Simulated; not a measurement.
Records of electronic-structure calculations.

3-layer 2H-MoTe2 (2H stacking) in a perpendicular field. The cell holds 9 atoms: 6 Te and 3 Mo. Its edges and angles: a = 3.502 Å, b = 3.502 Å, c = 35.357 Å, α = 90.0°, β = 90.0°, γ = 120.0°. Regions: layer 1: 2H-MoTe2, 3 atoms (2 Te and 1 Mo); layer 2: 2H-MoTe2, 3 atoms (2 Te and 1 Mo); layer 3: 2H-MoTe2, 3 atoms (2 Te and 1 Mo). Vacuum lies along c. The calculation used plane-wave DFT, PBE-D4, built-in PAW (and 4 further levels or steps), with cutoff 420 eV, 18×18×1 k-mesh, Fermi-Dirac occupations, smearing width 0.02585 eV, 3 layers, stack 3-layer 2H-MoTe2 (2H stacking) in one of its runs. The gap without field is 0.741 eV. The ionisation energy, upper face is 4.65 eV, the electron affinity, upper face is 3.91 eV and the equivalent conductor thickness, atoms held is 19.0 Å. The equivalent conductor thickness, atoms relaxed is 19.0 Å. The largest split over 2k that stays linear in k at 0.1 V/Å is 0.129 eV Å. It took 13 runs, 19 min in all on 8 threads of Arm Neoverse V1, shared host (the runs of this entry). The induced dipole equals that of a perfect conductor 18.97 Å thick, while the outer atoms lie 17.36 Å apart; an out-of-plane ε follows only once a thickness t is chosen, by 1 − 1/ε = 18.97 Å / t. The gap goes from 0.74 eV to 0.61 eV at 0.35 V/Å. The program's warnings: xc potential rough in thin density. Semilocal functionals give gaps that are too small, and excitons are not included. The field series itself is without spin-orbit coupling.

[Hosts, paths, dates, database ids (printed as entryN), source tags and the programs' standing remarks are cut or masked in the printed files.]

[Maps of the electrostatic potential energy from the program leave out the sawtooth potential of an applied field or a dipole correction, so their vacuum need not be flat; planar profiles and work functions include it.]
